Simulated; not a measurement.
# Simulated STM of V monolayer on Al(100), started antiferromagnetic, part 3 of 3

Wanted: filled- and empty-state images of V monolayer on Al(100), started antiferromagnetic.

Plane-wave DFT, PBE, built-in PAW (the session's first sound run).

So far, work function, upper face (eV): step 2 (relaxing the slab, PBE) 4.55; step 3 (images and spectra, PBE) 4.60; step 4 (another functional: hamiltonian.xc = "lda") 4.83; step 5 (another functional: hamiltonian.xc = "r2scan") 4.64.

### 6. Varying the input

This step: plane-wave DFT, PBE, built-in PAW; Tersoff-Hamann images.

A run with a changed input: it repeats the earlier run that gave the images with kpoints.mp_grid.grid from [16, 16, 1] to [4, 4, 1]; its output block differs too.

Input file input.yaml:

```yaml
crystal:
  lattice:
    - [4.05, 0.0, 0.0]
    - [0.0, 4.05, 0.0]
    - [0.0, 0.0, 25.1]
  atoms:
    - { symbol: Al, position: [0.0, 0.0, 0.3386454183] }
    - { symbol: Al, position: [0.5, 0.5, 0.3386454183] }
    - { symbol: Al, position: [0.0, 0.5, 0.4193227092] }
    - { symbol: Al, position: [0.5, 0.0, 0.4193227092] }
    - { symbol: Al, position: [0.0, 0.0, 0.5027102873] }
    - { symbol: Al, position: [0.5, 0.5, 0.5027102765] }
    - { symbol: Al, position: [0.0, 0.5, 0.5868543697] }
    - { symbol: Al, position: [0.5, 0.0, 0.5868543697] }
    - { symbol: V, position: [0.0, 0.0, 0.6585953503], spin: 3.0 }
    - { symbol: V, position: [0.5, 0.5, 0.6585952539], spin: -3.0 }
magnetization:
  spin_polarized: true
kpoints:
  mp_grid: { grid: [4, 4, 1] }
hamiltonian:
  xc: pbe
scf:
  occupations: { method: fermi_dirac, width: 0.05 }
  convergence: { dr2_threshold: 1.0e-09 }
  n_extra_bands: 22
efield:
  axis: 3
  dipole_correction: true
  ramp_position: 0.97
  ramp_width: 0.06
output:
  band_densities: [{ e_range: [-0.7, 0] }, { e_range: [0, 0.7] }]
  write_potential: true
  write_density: true
  volumetric_format: npy
```

Run with:

```
$ dft run input.yaml --threads 4 --pin off --max-ram 6144MiB --backend cpu --events-out ev --progress --plain --runs-dir out
```

The job ended after 11 s (4 threads of Arm Neoverse V1, shared host; peak memory 0.87 GiB).

```
                                                   quantity  this run  earlier run  difference
                             work function, upper face (eV)     4.514        4.603      -0.090
                             work function, lower face (eV)     4.323        4.357      -0.034
                              dipole along the normal (e·Å)  -0.01731     -0.02232      0.0050
                             decay constant at -0.7 V (Å⁻¹)     1.111        1.112     -0.0011
               corrugation at -0.7 V, setpoint from 3 Å (Å)  0.005336     0.009183     -0.0038
corrugation at -0.7 V, setpoint from 3 Å, polarised tip (Å)    0.1273       0.1149       0.012
                             decay constant at +0.7 V (Å⁻¹)     1.072        1.096      -0.024
               corrugation at +0.7 V, setpoint from 3 Å (Å)    0.1008      0.06710       0.034
```

What moves beyond 0.01 in its unit (for the dipole 0.5 % and 5e-5 e·Å, for corrugations under 0.1 Å a tenth of their size): dipole along the normal (+0.00501 e·Å), work function, upper face (-0.0895 eV), corrugation at +0.7 V, setpoint from 3 Å (+0.0337 Å), work function, lower face (-0.0343 eV) and decay constant at +0.7 V (-0.0241 Å⁻¹), among others.

The change shows in the results, which are not taken further.

### 7. The same run with other settings

This step: plane-wave DFT, PBE, built-in PAW; Tersoff-Hamann images, but for the change named below.

Another changed input: it repeats the earlier run that gave the images with hamiltonian.xc from pbe to pbesol, basis.xc_grid to 2 and basis.ecutwfc to 700 eV; its output block differs too.

Edit input.yaml of step 6 so:

```diff
@@ -19,5 +19,5 @@
 kpoints:
-  mp_grid: { grid: [4, 4, 1] }
+  mp_grid: { grid: [16, 16, 1] }
 hamiltonian:
-  xc: pbe
+  xc: pbesol
 scf:
@@ -36 +36,4 @@
   volumetric_format: npy
+basis:
+  xc_grid: 2
+  ecutwfc: "700 eV"
```

The job ended after 3 min (4 threads; peak memory 4.3 GiB; 12 min of CPU time).

Numbers from this step:

| Property | Result |
| --- | --- |
| energy at zero smearing | -9962.6242 eV |
| work function, upper face | 4.666 eV |
| work function, lower face | 4.407 eV |
| dipole along the normal | -0.02346 e·Å |
| decay constant at -0.7 V | 1.128 Å⁻¹ |
| decay constant at +0.7 V | 1.113 Å⁻¹ |
| step between the vacuum levels | 0.2588 eV |

Tip height over the top atom over a1 and a2. Constant current at the density 1.213e-03 e/Å^3, sample bias -0.7 V.

Values in Å, 12 rows by 16 columns, each cell a mean:
```
3.0053 3.0044 3.0030 3.0009 2.9994 2.9983 2.9980 2.9980 2.9980 2.9980 2.9980 2.9984 2.9996 3.0011 3.0032 3.0046
3.0033 3.0024 3.0012 2.9999 2.9988 2.9981 2.9980 2.9980 2.9980 2.9980 2.9980 2.9981 2.9989 3.0000 3.0014 3.0026
3.0003 2.9997 2.9993 2.9984 2.9980 2.9982 2.9991 2.9993 2.9996 2.9993 2.9990 2.9982 2.9980 2.9984 2.9994 2.9997
2.9983 2.9983 2.9982 2.9980 2.9984 2.9993 3.0004 3.0013 3.0022 3.0012 3.0003 2.9992 2.9983 2.9980 2.9983 2.9983
2.9980 2.9980 2.9980 2.9984 2.9996 3.0009 3.0029 3.0042 3.0046 3.0041 3.0027 3.0007 2.9994 2.9983 2.9980 2.9980
2.9980 2.9980 2.9980 2.9984 2.9999 3.0020 3.0037 3.0055 3.0060 3.0053 3.0036 3.0018 2.9997 2.9983 2.9980 2.9980
2.9980 2.9980 2.9980 2.9984 2.9996 3.0011 3.0032 3.0046 3.0053 3.0044 3.0030 3.0009 2.9994 2.9983 2.9980 2.9980
2.9980 2.9980 2.9980 2.9981 2.9989 3.0000 3.0014 3.0026 3.0033 3.0024 3.0012 2.9999 2.9988 2.9981 2.9980 2.9980
2.9996 2.9993 2.9990 2.9982 2.9980 2.9984 2.9994 2.9997 3.0003 2.9997 2.9993 2.9984 2.9980 2.9982 2.9991 2.9993
3.0022 3.0012 3.0003 2.9992 2.9983 2.9980 2.9983 2.9983 2.9983 2.9983 2.9982 2.9980 2.9984 2.9993 3.0004 3.0013
3.0046 3.0041 3.0027 3.0007 2.9994 2.9983 2.9980 2.9980 2.9980 2.9980 2.9980 2.9984 2.9996 3.0009 3.0029 3.0042
3.0060 3.0053 3.0036 3.0018 2.9997 2.9983 2.9980 2.9980 2.9980 2.9980 2.9980 2.9984 2.9999 3.0020 3.0037 3.0055
```
Columns: a1 from 0 to 0.944; rows upwards: a2 from 0 to 0.944.

Tip height over the top atom over a1 and a2. Constant current at the density 1.213e-03 e/Å^3, sample bias -0.7 V, tip polarisation 0.4 along the up spin.

Ten even steps from '_' (2.95 Å) to '@' (3.06 Å):
```
@@@@@@%%##**++++======++++**##%%@@@@
@@@@%%####**++==========++**####%%@@
%%%%####**++====------====++**####%%
######**++==----::::::----==++**####
******++==--::::::..::::::--==++****
++++++==--::::..........::::--==++++
++++====--::....______....::--====++
======--::::..__________..::::--====
======--::....__________....::--====
======--::::..__________..::::--====
++++====--::....______....::--====++
++++++==--::::..........::::--==++++
******++==--::::::..::::::--==++****
######**++==----::::::----==++**####
%%%%####**++====------====++**####%%
@@@@%%####**++==========++**####%%@@
@@@@@@%%##**++++======++++**##%%@@@@
@@@@@@%%##**++++======++++**##%%@@@@
```
Columns: a1 from 0 to 0.944; rows upwards: a2 from 0 to 0.944.

Tip height over the top atom over a1 and a2. Constant current at the density 5.417e-04 e/Å^3, sample bias +0.7 V.

Values in Å, 12 rows by 16 columns, each cell a mean:
```
3.026 3.024 3.019 3.011 3.000 2.988 2.975 2.966 2.962 2.966 2.976 2.989 3.002 3.012 3.020 3.024
3.018 3.017 3.014 3.010 3.003 2.994 2.985 2.979 2.976 2.979 2.986 2.995 3.004 3.010 3.015 3.017
3.002 3.003 3.004 3.005 3.005 3.004 3.001 2.999 2.997 2.999 3.001 3.004 3.005 3.005 3.004 3.002
2.985 2.987 2.992 2.999 3.005 3.009 3.011 3.012 3.013 3.012 3.011 3.008 3.004 2.998 2.992 2.987
2.965 2.969 2.978 2.990 3.002 3.012 3.019 3.023 3.024 3.023 3.018 3.011 3.001 2.989 2.977 2.968
2.957 2.962 2.972 2.986 3.001 3.012 3.021 3.026 3.028 3.026 3.020 3.011 2.999 2.985 2.971 2.961
2.962 2.966 2.976 2.989 3.002 3.012 3.020 3.024 3.026 3.024 3.019 3.011 3.000 2.988 2.975 2.966
2.976 2.979 2.986 2.995 3.004 3.010 3.015 3.017 3.018 3.017 3.014 3.010 3.003 2.994 2.985 2.979
2.997 2.999 3.001 3.004 3.005 3.005 3.004 3.002 3.002 3.003 3.004 3.005 3.005 3.004 3.001 2.999
3.013 3.012 3.011 3.008 3.004 2.998 2.992 2.987 2.985 2.987 2.992 2.999 3.005 3.009 3.011 3.012
3.024 3.023 3.018 3.011 3.001 2.989 2.977 2.968 2.965 2.969 2.978 2.990 3.002 3.012 3.019 3.023
3.028 3.026 3.020 3.011 2.999 2.985 2.971 2.961 2.957 2.962 2.972 2.986 3.001 3.012 3.021 3.026
```
Columns: a1 from 0 to 0.944; rows upwards: a2 from 0 to 0.944.

Tip height over the top atom over a1 and a2. Constant current at the density 5.417e-04 e/Å^3, sample bias +0.7 V, tip polarisation 0.4 along the up spin.

Ten even steps from '_' (2.92 Å) to '@' (3.11 Å):
```
@@@@@@%%##++==::::..::::==++##%%@@@@
@@@@%%##**++==::......::==++**##%%@@
%%%%####**==--::......::--==**####%%
####****++==--::......::--==++****##
++++++====--::..........::--====++++
======----::....______....::----====
--::::::::....__________....::::::::
::::........______________........::
............______________..........
::::........______________........::
--::::::::....__________....::::::::
======----::....______....::----====
++++++====--::..........::--====++++
####****++==--::......::--==++****##
%%%%####**==--::......::--==**####%%
@@@@%%##**++==::......::==++**##%%@@
@@@@@@%%##++==::::..::::==++##%%@@@@
@@@@@@%%##++==--::..::--==++##%%@@@@
```
Columns: a1 from 0 to 0.944; rows upwards: a2 from 0 to 0.944.

```
                                                   quantity  this run  earlier run  difference
                             work function, upper face (eV)     4.666        4.603       0.063
                             work function, lower face (eV)     4.407        4.357       0.050
                              dipole along the normal (e·Å)  -0.02346     -0.02232     -0.0011
                             decay constant at -0.7 V (Å⁻¹)     1.128        1.112       0.016
               corrugation at -0.7 V, setpoint from 3 Å (Å)  0.008509     0.009183     -6.7e-4
corrugation at -0.7 V, setpoint from 3 Å, polarised tip (Å)    0.1077       0.1149     -0.0072
                             decay constant at +0.7 V (Å⁻¹)     1.113        1.096       0.018
               corrugation at +0.7 V, setpoint from 3 Å (Å)   0.07319      0.06710      0.0061
```

What moves beyond 0.01 in its unit (for the dipole 0.5 % and 5e-5 e·Å, for corrugations under 0.1 Å a tenth of their size): dipole along the normal (-0.00114 e·Å), work function, upper face (+0.063 eV), work function, lower face (+0.0504 eV), decay constant at +0.7 V (+0.0176 Å⁻¹) and decay constant at -0.7 V (+0.0157 Å⁻¹).

### 8. Results

| Item | Value |
| --- | --- |
| work function | 4.60 eV |
| filled states, sample bias -0.2 V, setpoint the mean density at 3 Å | corrugation 0.049 Å, highest over V |
| filled states, sample bias -0.2 V, setpoint the mean density at 4.5 Å | corrugation 0.0018 Å, too flat to name a site |
| filled states, sample bias -0.7 V, setpoint the mean density at 3 Å | corrugation 0.0092 Å, too flat to name a site |
| filled states, sample bias -0.7 V, setpoint the mean density at 4.5 Å | corrugation 0.0082 Å, too flat to name a site |
| filled states, sample bias -1.5 V, setpoint the mean density at 3 Å | corrugation 0.017 Å, highest over Al |
| filled states, sample bias -1.5 V, setpoint the mean density at 4.5 Å | corrugation 0.013 Å, highest over Al |
| empty states, sample bias +0.2 V, setpoint the mean density at 3 Å | corrugation 0.0022 Å, too flat to name a site |
| empty states, sample bias +0.2 V, setpoint the mean density at 4.5 Å | corrugation 0.0094 Å, too flat to name a site |
| empty states, sample bias +0.7 V, setpoint the mean density at 3 Å | corrugation 0.067 Å, highest over V |
| empty states, sample bias +0.7 V, setpoint the mean density at 4.5 Å | corrugation 0.012 Å, highest over V |
| empty states, sample bias +1.5 V, setpoint the mean density at 3 Å | corrugation 0.14 Å, highest over V |
| empty states, sample bias +1.5 V, setpoint the mean density at 4.5 Å | corrugation 0.035 Å, highest over V |

What this shows: The bright spots lie over V or, by bias and height, over Al in the filled states and over V in the empty states, with corrugations from 0.0018 to 0.14 Å. Between 3 and 5 Å the density falls as exp(−2κz) with κ from 1.06 to 1.13 Å⁻¹, so the current drops by a factor of 8.4 to 9.6 per ångström. A spin-polarised tip changes the corrugation; over all biases run the largest change is from 0.067 to 0.19 Å. Atoms of opposite moment, alike to a plain tip, then look different. The Tersoff-Hamann model takes an s-wave tip and leaves out forces between tip and sample. The in-plane cell was held at the value typed in, not relaxed. The magnetic order is the one reached from the typed start; other orders were not compared.

[Logs are printed without paths, hosts, clocks, repeated set-up lines and the standing remarks that a program may print on its own settings, such as how far it seeks lower states.]

[Hosts, paths, dates, database ids (printed as entryN), source tags and the programs' standing remarks are cut or masked in the printed files.]
